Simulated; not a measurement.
# Dielectric response of MgF2 (110) films, part 4 of 5

Aim: the electronic and static ε of rutile MgF2 (110) from films of several thicknesses in a field.

Plane-wave DFT, PBEsol, built-in PAW.

So far. Step 16 (The relaxed film, single point, 24 atoms, units 4): The gap is 5.97 eV, with the valence edge 8.95 eV and the conduction edge 2.98 eV under the upper vacuum level. Step 17 (Single point, 24 atoms, units 4, field 0.05 V/Å): The dipole is 0.0383 e·Å, and the gap on the mesh 5.777 eV.

## 18. Single point, 24 atoms, units 4, field -0.05 V/Å

The input, input.yaml:

```yaml
crystal:
  lattice:
    - [3.052, 0.0, 0.0]
    - [0.0, 6.54073773, 0.0]
    - [0.0, 0.0, 30.388157253]
  atoms:
    - { symbol: F, position: [0.0, 0.5, 0.2937248828] }
    - { symbol: Mg, position: [0.0, 0.0, 0.3425017287] }
    - { symbol: Mg, position: [0.5, 0.5, 0.3309186687] }
    - { symbol: F, position: [0.5, 0.8121729156, 0.3346482803] }
    - { symbol: F, position: [0.5, 0.1878270844, 0.3346482803] }
    - { symbol: F, position: [0.0, 0.5, 0.3779696956] }
    - { symbol: F, position: [0.0, 0.0, 0.4059517809] }
    - { symbol: Mg, position: [0.0, 0.5, 0.4426125539] }
    - { symbol: Mg, position: [0.5, 0.0, 0.4493224289] }
    - { symbol: F, position: [0.5, 0.3021598889, 0.4452622124] }
    - { symbol: F, position: [0.5, 0.6978401111, 0.4452622124] }
    - { symbol: F, position: [0.0, 0.0, 0.4909621556] }
    - { symbol: F, position: [0.0, 0.5, 0.5090378434] }
    - { symbol: Mg, position: [0.0, 0.0, 0.557387445] }
    - { symbol: Mg, position: [0.5, 0.5, 0.5506775699] }
    - { symbol: F, position: [0.5, 0.8021598888, 0.5547377875] }
    - { symbol: F, position: [0.5, 0.1978401112, 0.5547377875] }
    - { symbol: F, position: [0.0, 0.5, 0.594048219] }
    - { symbol: F, position: [0.0, 0.0, 0.6220303046] }
    - { symbol: Mg, position: [0.0, 0.5, 0.6574982716] }
    - { symbol: Mg, position: [0.5, 0.0, 0.6690813311] }
    - { symbol: F, position: [0.5, 0.312172915, 0.6653517211] }
    - { symbol: F, position: [0.5, 0.687827085, 0.6653517211] }
    - { symbol: F, position: [0.0, 0.0, 0.7062751179] }
kpoints:
  mp_grid: { grid: [8, 4, 1] }
hamiltonian:
  xc: pbesol
scf:
  occupations: { method: fixed }
  convergence: { dr2_threshold: 1.0e-10 }
efield:
  axis: 3
  dipole_correction: true
  ramp_position: 0.97
  ramp_width: 0.06
  amplitude: -0.05
output:
  write_potential: true
  write_density: true
  volumetric_format: npy
```

Launch:

```bash
dft run input.yaml --threads 4 --pin off --max-ram 16384MiB --backend cpu --events-out ev --progress --plain --runs-dir out
```

Numbers of over 12 decimals in the logs are rounded to 6 here.

Output:

```text
[...]
Crystal: 24 atoms, lattice volume = 606.618 Å³
Basis set: ecut = 420 eV, 11755 PW (Γ)
Bands: 120, of which v1, the nominal top of the filled ones, is band 96 counted from 1 (95 counted from 0)
Symmetry: 4 space group operations
k-points: 15 of 32
[...]
k-point 0: bands = [... 92 lower, -3.9777, -3.8896, -3.8368, -3.5880, 2.2316, 2.5952, 3.3901, 4.3365, ... 20 higher]
  k-point 1: bands = [... 92 lower, -3.9768, -3.9335, -3.8260, -3.6315, 2.5704, 2.8896, 3.6151, 4.4941, ... 20 higher]
  k-point 2: bands = [... 92 lower, -3.9800, -3.9759, -3.8126, -3.6779, 3.1321, 3.3925, 3.9710, 4.0309, ... 20 higher]
  k-point 14: bands = [... 92 lower, -3.9920, -3.8712, -3.6912, -3.5633, 6.1502, 6.4581, 7.2567, 7.4697, ... 20 higher]
[key lines of the parts left out:]
SCF converged after 12 iterations
Free energy (F): -28141.935067 eV
Fermi energy:    -3.545732 eV
Dipole field:    D = -0.011427 V/Å  (p = -0.038306 e·Å, saw-weighted, corrected)
```

Run time: 50 s. Hardware: 4 threads of Arm Neoverse V1, shared host; peak memory 2.2 GiB.

The dipole is -0.0383 e·Å, and the gap on the mesh 5.777 eV.

## 19. Response with the atoms held, 24 atoms, units 4

This step: plane-wave DFT, PBEsol, built-in PAW; response to a field along the normal, atoms held.

Local field over the applied field, running mean. From the potentials at -0.05 and 0.05 V/Å; running mean over 3.27 Å, taken twice. The local field over applied field by z:

| z (Å) | local field over applied field |
| --- | --- |
| 4.0 | 0.972 |
| 4.5 | 0.999 |
| 5.0 | 0.996 |
| 5.5 | 0.989 |
| 6.0 | 0.974 |
| 6.5 | 0.948 |
| 7.0 | 0.909 |
| 7.5 | 0.858 |
| 8.0 | 0.796 |
| 8.5 | 0.729 |
| 9.0 | 0.663 |
| 9.5 | 0.605 |
| 10.0 | 0.558 |
| 10.5 | 0.526 |
| 11.0 | 0.506 |
| 11.5 | 0.496 |
| 12.0 | 0.492 |
| 12.5 | 0.492 |
| 13.0 | 0.492 |
| 13.5 | 0.492 |
| 14.0 | 0.493 |
| 14.5 | 0.492 |
| 15.0 | 0.491 |
| 15.5 | 0.491 |
| 16.0 | 0.492 |
| 16.5 | 0.493 |
| 17.0 | 0.492 |
| 17.5 | 0.492 |
| 18.0 | 0.492 |
| 18.5 | 0.492 |
| 19.0 | 0.497 |
| 19.5 | 0.510 |
| 20.0 | 0.532 |
| 20.5 | 0.568 |
| 21.0 | 0.617 |
| 21.5 | 0.678 |
| 22.0 | 0.744 |
| 22.5 | 0.811 |
| 23.0 | 0.870 |
| 23.5 | 0.919 |
| 24.0 | 0.955 |
| 24.5 | 0.978 |
| 25.0 | 0.991 |
| 25.5 | 0.997 |
| 26.0 | 0.999 |

The induced dipole is that of a conductor 6.95 Å thick.

## 20. Field on, atoms free, 24 atoms, units 4, field 0.05 V/Å

This step: plane-wave DFT, PBEsol, built-in PAW.

The same pair of relaxations in the field for this thickness.

input.yaml, as its differences from that of step 18:

```diff
@@ -42,3 +42,6 @@
   ramp_width: 0.06
-  amplitude: -0.05
+  amplitude: 0.05
+relax:
+  f_tol: 0.0006
+  max_steps: 70
 output:
```

Output:

```text
[...]
Crystal: 24 atoms, lattice volume = 606.618 Å³
Basis set: ecut = 420 eV, 11755 PW (Γ), exchange–correlation on 48×90×432 points (8 copies of the dense FFT grid, shifted against one another)
Bands: 120, of which v1, the nominal top of the filled ones, is band 96 counted from 1 (95 counted from 0)
Symmetry: 4 space group operations
k-points: 15 of 32
[...]
- { symbol: Mg, position: [0, 0, 0.557446] }
    - { symbol: Mg, position: [0.500000, 0.5, 0.550764] }
[...]
- { symbol: F, position: [0, 0, 0.622009] }
    - { symbol: Mg, position: [1.7214684963696193e-19, 0.5, 0.657602] }
    - { symbol: Mg, position: [0.500000, 0, 0.669144] }
    - { symbol: F, position: [0.500000, 0.312137, 0.665308] }
    - { symbol: F, position: [0.500000, 0.687863, 0.665308] }
    - { symbol: F, position: [0, 0, 0.706249] }
[key lines of the parts left out:]
SCF converged after 5 iterations
Free energy (F): -28141.934975 eV
Fermi energy:    -3.647423 eV
Dipole field:    D = 0.018421 V/Å  (p = 0.061755 e·Å, saw-weighted, corrected)
```

Wall time 2.1 min (4 threads); peak memory 1.9 GiB.

No atom moved by 0.005 Å in the relaxation.

The relaxation took 5 steps and lowered the energy by 5.9e-4 eV; the largest force on the free atoms ends at 1.8e-4 eV/Å.

The dipole is 0.0618 e·Å, and the gap on the mesh 5.908 eV.

## 21. Relaxing in the field, 24 atoms, units 4, field -0.05 V/Å

The opposite sign, again from the field-free geometry; the difference of the two cancels what relaxes without a field.

input.yaml, as its differences from that of step 20:

```diff
@@ -42,3 +42,3 @@
   ramp_width: 0.06
-  amplitude: 0.05
+  amplitude: -0.05
 relax:
```

Output:

```text
[...]
Crystal: 24 atoms, lattice volume = 606.618 Å³
Basis set: ecut = 420 eV, 11755 PW (Γ), exchange–correlation on 48×90×432 points (8 copies of the dense FFT grid, shifted against one another)
Bands: 120, of which v1, the nominal top of the filled ones, is band 96 counted from 1 (95 counted from 0)
Symmetry: 4 space group operations
k-points: 15 of 32
[...]
- { symbol: Mg, position: [0, 0, 0.557335] }
    - { symbol: Mg, position: [0.500000, 0.5, 0.550593] }
[...]
- { symbol: F, position: [0, 0, 0.622061] }
    - { symbol: Mg, position: [-1.2734241331176926e-19, 0.5, 0.657421] }
    - { symbol: Mg, position: [0.500000, 0, 0.669036] }
    - { symbol: F, position: [0.500000, 0.312195, 0.665418] }
    - { symbol: F, position: [0.500000, 0.687805, 0.665418] }
    - { symbol: F, position: [0, 0, 0.706315] }
[key lines of the parts left out:]
SCF converged after 5 iterations
Free energy (F): -28141.934975 eV
Fermi energy:    -3.647423 eV
Dipole field:    D = -0.018421 V/Å  (p = -0.061755 e·Å, saw-weighted, corrected)
```

The job ended after 2.1 min (4 threads; peak memory 1.9 GiB).

No atom moved by 0.005 Å in the relaxation.

The relaxation took 5 steps and lowered the energy by 5.9e-4 eV; the largest force on the free atoms ends at 1.8e-4 eV/Å.

The dipole is -0.0618 e·Å, and the gap on the mesh 5.908 eV.

## 22. Response with the atoms relaxed, 24 atoms, units 4

This step: plane-wave DFT, PBEsol, built-in PAW; response to a field along the normal, atoms relaxed.

Numbers from this step:

```yaml
equivalent_conductor_thickness_p_eps_0ae: 11.20 Å
inner_field_over_outer_field: 0.1764
local_eps_in_the_middle: 5.668
```

Local field over the applied field, running mean. From the potentials at -0.05 and 0.05 V/Å; running mean over 3.27 Å, taken twice. Local field over applied field against z:

| z (Å) | local field over applied field |
| --- | --- |
| 4 | 0.977 |
| 5 | 0.995 |
| 6 | 0.970 |
| 7 | 0.893 |
| 8 | 0.687 |
| 9 | 0.469 |
| 10 | 0.258 |
| 11 | 0.181 |
| 12 | 0.168 |
| 13 | 0.181 |
| 14 | 0.177 |
| 15 | 0.176 |
| 16 | 0.175 |
| 17 | 0.183 |
| 18 | 0.165 |
| 19 | 0.183 |
| 20 | 0.205 |
| 21 | 0.377 |
| 22 | 0.598 |
| 23 | 0.830 |
| 24 | 0.951 |
| 25 | 0.986 |
| 26 | 0.999 |

The induced dipole is that of a conductor 11.20 Å thick.

## 23. Relaxing the film, 30 atoms, units 5

This step: plane-wave DFT, PBEsol, built-in PAW.

System of this step: MgF2 (110), 5 units. The cell holds 30 atoms: 20 F and 10 Mg. Cell: a = 3.052 Å, b = 6.541 Å, c = 33.659 Å, α = 90.0°, β = 90.0°, γ = 90.0°. It derives from MgF2 (rutile MgF2). Vacuum lies along c.

The next thickness, treated alike, so that differences show the interior and the faces cancel.

The input, input.yaml:

```yaml
crystal:
  lattice:
    - [3.052, 0.0, 0.0]
    - [0.0, 6.54073773, 0.0]
    - [0.0, 0.0, 33.658526116]
  atoms:
    - { symbol: F, position: [0.0, 0.5, 0.2673913875] }
    - { symbol: Mg, position: [0.0, 0.0, 0.3056736738] }
    - { symbol: Mg, position: [0.5, 0.5, 0.3056736738] }
    - { symbol: F, position: [0.5, 0.803, 0.3056736738] }
    - { symbol: F, position: [0.5, 0.197, 0.3056736738] }
    - { symbol: F, position: [0.0, 0.5, 0.34395596] }
    - { symbol: F, position: [0.0, 0.0, 0.3645545506] }
    - { symbol: Mg, position: [0.0, 0.5, 0.4028368369] }
    - { symbol: Mg, position: [0.5, 0.0, 0.4028368369] }
    - { symbol: F, position: [0.5, 0.303, 0.4028368369] }
    - { symbol: F, position: [0.5, 0.697, 0.4028368369] }
    - { symbol: F, position: [0.0, 0.0, 0.4411191232] }
    - { symbol: F, position: [0.0, 0.5, 0.4617177137] }
    - { symbol: Mg, position: [0.0, 0.0, 0.5] }
    - { symbol: Mg, position: [0.5, 0.5, 0.5] }
    - { symbol: F, position: [0.5, 0.803, 0.5] }
    - { symbol: F, position: [0.5, 0.197, 0.5] }
    - { symbol: F, position: [0.0, 0.5, 0.5382822863] }
    - { symbol: F, position: [0.0, 0.0, 0.5588808768] }
    - { symbol: Mg, position: [0.0, 0.5, 0.5971631631] }
    - { symbol: Mg, position: [0.5, 0.0, 0.5971631631] }
    - { symbol: F, position: [0.5, 0.303, 0.5971631631] }
    - { symbol: F, position: [0.5, 0.697, 0.5971631631] }
    - { symbol: F, position: [0.0, 0.0, 0.6354454494] }
    - { symbol: F, position: [0.0, 0.5, 0.65604404] }
    - { symbol: Mg, position: [0.0, 0.0, 0.6943263262] }
    - { symbol: Mg, position: [0.5, 0.5, 0.6943263262] }
    - { symbol: F, position: [0.5, 0.803, 0.6943263262] }
    - { symbol: F, position: [0.5, 0.197, 0.6943263262] }
    - { symbol: F, position: [0.0, 0.5, 0.7326086125] }
kpoints:
  mp_grid: { grid: [8, 4, 1] }
hamiltonian:
  xc: pbesol
scf:
  occupations: { method: fixed }
  convergence: { dr2_threshold: 1.0e-09 }
efield:
  axis: 3
  dipole_correction: true
  ramp_position: 0.97
  ramp_width: 0.06
relax:
  f_tol: 0.003
  max_steps: 100
output:
  write_potential: true
  write_density: true
  volumetric_format: npy
```

Output:

```text
[...]
Crystal: 30 atoms, lattice volume = 671.903 Å³
Basis set: ecut = 420 eV, 13039 PW (Γ), exchange–correlation on 48×90×450 points (8 copies of the dense FFT grid, shifted against one another)
Bands: 150, of which v1, the nominal top of the filled ones, is band 120 counted from 1 (119 counted from 0)
Symmetry: 4 space group operations
k-points: 15 of 32
[...]
- { symbol: F, position: [-1.1869964723318353e-18, 0.5, 0.657983] }
    - { symbol: Mg, position: [1.378917349726357e-18, 0, 0.692074] }
    - { symbol: Mg, position: [0.500000, 0.5, 0.700494] }
    - { symbol: F, position: [0.500000, 0.812224, 0.698543] }
    - { symbol: F, position: [0.500000, 0.187776, 0.698543] }
    - { symbol: F, position: [-9.44899820994429e-19, 0.5, 0.734152] }
[key lines of the parts left out:]
SCF converged after 5 iterations
Free energy (F): -35177.792672 eV
Fermi energy:    -2.976240 eV
Dipole field:    D = -0.000000 V/Å  (p = -0.000000 e·Å, saw-weighted, corrected)
Work function:   Φ+ = 8.8664 eV   Φ− = 8.8664 eV
```

Run time: 4.4 min. Hardware: 4 threads; peak memory 2.5 GiB; 18 min of CPU time.

The steps of the relaxation:

| step | energy less that of the first step (eV) | largest force component (eV/Å) |
| --- | --- | --- |
| 1 | 0.0000 | 1.3566 |
| 2 | -0.2532 | 1.1565 |
| 3 | -0.4797 | 0.2729 |
| 4 | -0.4952 | 0.0413 |
| 5 | -0.4957 | 0.0122 |
| 6 | -0.4958 | 0.0106 |
| 7 | -0.4958 | 0.0010 |

Forces are held to the 4 operations that the run works with; a distortion that breaks them can't arise in this run.

The atoms that moved most (Å):

| atom | dx | dy | dz | length |
| --- | --- | --- | --- | --- |
| Mg3 | 0.000 | 0.000 | -0.208 | 0.208 |
| Mg27 | 0.000 | 0.000 | 0.208 | 0.208 |
| F28 | 0.000 | 0.060 | 0.142 | 0.154 |
| F29 | 0.000 | -0.060 | 0.142 | 0.154 |
| F4 | 0.000 | 0.060 | -0.142 | 0.154 |
| F5 | 0.000 | -0.060 | -0.142 | 0.154 |
| Mg26 | 0.000 | 0.000 | -0.076 | 0.076 |
| Mg2 | 0.000 | 0.000 | 0.076 | 0.076 |

The relaxed structure:

```cif
data_structure
_symmetry_space_group_name_H-M 'P 1'
_symmetry_Int_Tables_number 1
_cell_length_a 3.0520
_cell_length_b 6.5407
_cell_length_c 33.6585
_cell_angle_alpha 90.000
_cell_angle_beta 90.000
_cell_angle_gamma 90.000
_cell_volume 671.90
loop_
_atom_site_label
_atom_site_type_symbol
_atom_site_fract_x
_atom_site_fract_y
_atom_site_fract_z
_atom_site_occupancy
F1 F 0.00000 0.50000 0.26585 1
Mg2 Mg 0.00000 0.00000 0.30793 1
Mg3 Mg 0.50000 0.50000 0.29951 1
F4 F 0.50000 0.81222 0.30146 1
F5 F 0.50000 0.18778 0.30146 1
F6 F 0.00000 0.50000 0.34202 1
F7 F 0.00000 0.00000 0.36516 1
Mg8 Mg 0.00000 0.50000 0.40091 1
Mg9 Mg 0.50000 0.00000 0.40389 1
F10 F 0.50000 0.30203 0.40221 1
F11 F 0.50000 0.69797 0.40221 1
F12 F 0.00000 0.00000 0.44138 1
F13 F 0.00000 0.50000 0.46119 1
Mg14 Mg 0.00000 0.00000 0.50000 1
Mg15 Mg 0.50000 0.50000 0.50000 1
F16 F 0.50000 0.80355 0.50000 1
F17 F 0.50000 0.19645 0.50000 1
F18 F 0.00000 0.50000 0.53881 1
F19 F 0.00000 0.00000 0.55862 1
Mg20 Mg 0.00000 0.50000 0.59909 1
Mg21 Mg 0.50000 0.00000 0.59611 1
F22 F 0.50000 0.30203 0.59779 1
F23 F 0.50000 0.69797 0.59779 1
F24 F 0.00000 0.00000 0.63484 1
F25 F 0.00000 0.50000 0.65798 1
Mg26 Mg 0.00000 0.00000 0.69207 1
Mg27 Mg 0.50000 0.50000 0.70049 1
F28 F 0.50000 0.81222 0.69854 1
F29 F 0.50000 0.18778 0.69854 1
F30 F 0.00000 0.50000 0.73415 1
```

Running mean over 3.27 Å of the planar mean; the ramp of the sawtooth is left out. Table of electron's electrostatic potential energy less the highest filled level by z:

| z (Å) | electron's electrostatic potential energy less the highest filled level (eV) |
| --- | --- |
| 4 | 8.87 |
| 5 | 8.87 |
| 6 | 8.86 |
| 7 | 8.59 |
| 8 | 6.81 |
| 9 | 1.77 |
| 10 | -0.300 |
| 11 | -0.694 |
| 12 | -0.501 |
| 13 | -0.811 |
| 14 | -0.905 |
| 15 | -0.777 |
| 16 | -0.841 |
| 17 | -0.842 |
| 18 | -0.815 |
| 19 | -0.825 |
| 20 | -0.878 |
| 21 | -0.821 |
| 22 | -0.448 |
| 23 | -0.677 |
| 24 | 0.223 |
| 25 | 3.49 |
| 26 | 7.59 |
| 27 | 8.80 |
| 28 | 8.86 |
| 29 | 8.87 |
| 30 | 8.87 |

The relaxation took 7 steps and lowered the energy by 0.50 eV; the largest force on the free atoms ends at 9.5e-4 eV/Å.

The gap is 5.95 eV, with the valence edge 8.87 eV and the conduction edge 2.91 eV under the upper vacuum level.

## 24. The series together

Times are for 4 threads of Arm Neoverse V1, shared host. Results by setting:

| no. | units | gap by band count (eV) | ionisation energy, upper face (eV) | electron affinity, upper face (eV) | time | memory (GiB) |
| --- | --- | --- | --- | --- | --- | --- |
| 1 | 2 | 6.068 | 9.148 | 3.080 | 46 s | 0.97 |
| 2 | 3 | 5.887 | 8.786 | 2.899 | 88 s | 1.4 |
| 3 | 4 | 5.965 | 8.948 | 2.983 | 2.9 min | 1.9 |
| 4 | 5 | 5.953 | 8.866 | 2.914 | 4.4 min | 2.5 |

The valence density, planar mean (2) oscillates, so the rows of the table below give means over windows of 1 Å about each position, cut where the curve ends. Its maxima inside the range that stand out by 2 % of the span (Å: e/Å³): 8.9: 0.456, 10.1: 1.65, 11.5: 0.492, 12.4: 0.492, 13.7: 1.65, 14.9: 0.456. Its minima: 9.4: 0.261, 11.0: 0.371, 11.9: 0.304, 12.8: 0.371, 14.5: 0.261.

The runs together. Valence density, planar mean against z; means over each step:

| z (Å) | 2 (e/Å³) | 3 (e/Å³) | 4 (e/Å³) | 5 (e/Å³) |
| --- | --- | --- | --- | --- |
| 6 | 3.0e-5 | 2.2e-5 | 2.6e-5 | 2.5e-5 |
| 7 | 0.00112 | 7.5e-4 | 9.2e-4 | 8.7e-4 |
| 8 | 0.0592 | 0.0363 | 0.0480 | 0.0438 |
| 9 | 0.360 | 0.366 | 0.364 | 0.368 |
| 10 | 1.20 | 1.31 | 1.28 | 1.30 |
| 11 | 0.618 | 0.476 | 0.536 | 0.497 |
| 12 | 0.401 | 0.500 | 0.456 | 0.479 |
| 13 | 0.767 | 0.797 | 0.843 | 0.834 |
| 14 | 1.03 | 0.996 | 0.938 | 0.950 |
| 15 | 0.342 | 0.485 | 0.534 | 0.501 |
| 16 | 0.0315 | 0.409 | 0.453 | 0.475 |
| 17 | 6.3e-4 | 1.38 | 1.35 | 1.34 |
| 18 | 1.8e-5 | 0.395 | 0.427 | 0.437 |
| 19 | 0 | 0.0589 | 0.410 | 0.423 |
| 20 | 0 | 0.00115 | 1.30 | 1.38 |
| 21 | 0 | 3.3e-5 | 0.514 | 0.467 |
| 22 | 0 | 0 | 0.176 | 0.458 |
| 23 | 0 | 0 | 0.00391 | 0.925 |

[end of part 4 of 5]

[Logs are printed without paths, hosts, clocks, repeated set-up lines and the standing remarks that a program may print on its own settings, such as how far it seeks lower states.]

[Hosts, paths, dates, database ids (printed as entryN), source tags and the programs' standing remarks are cut or masked in the printed files.]

[Maps of the electrostatic potential energy from the program leave out the sawtooth potential of an applied field or a dipole correction, so their vacuum need not be flat; planar profiles and work functions include it.]
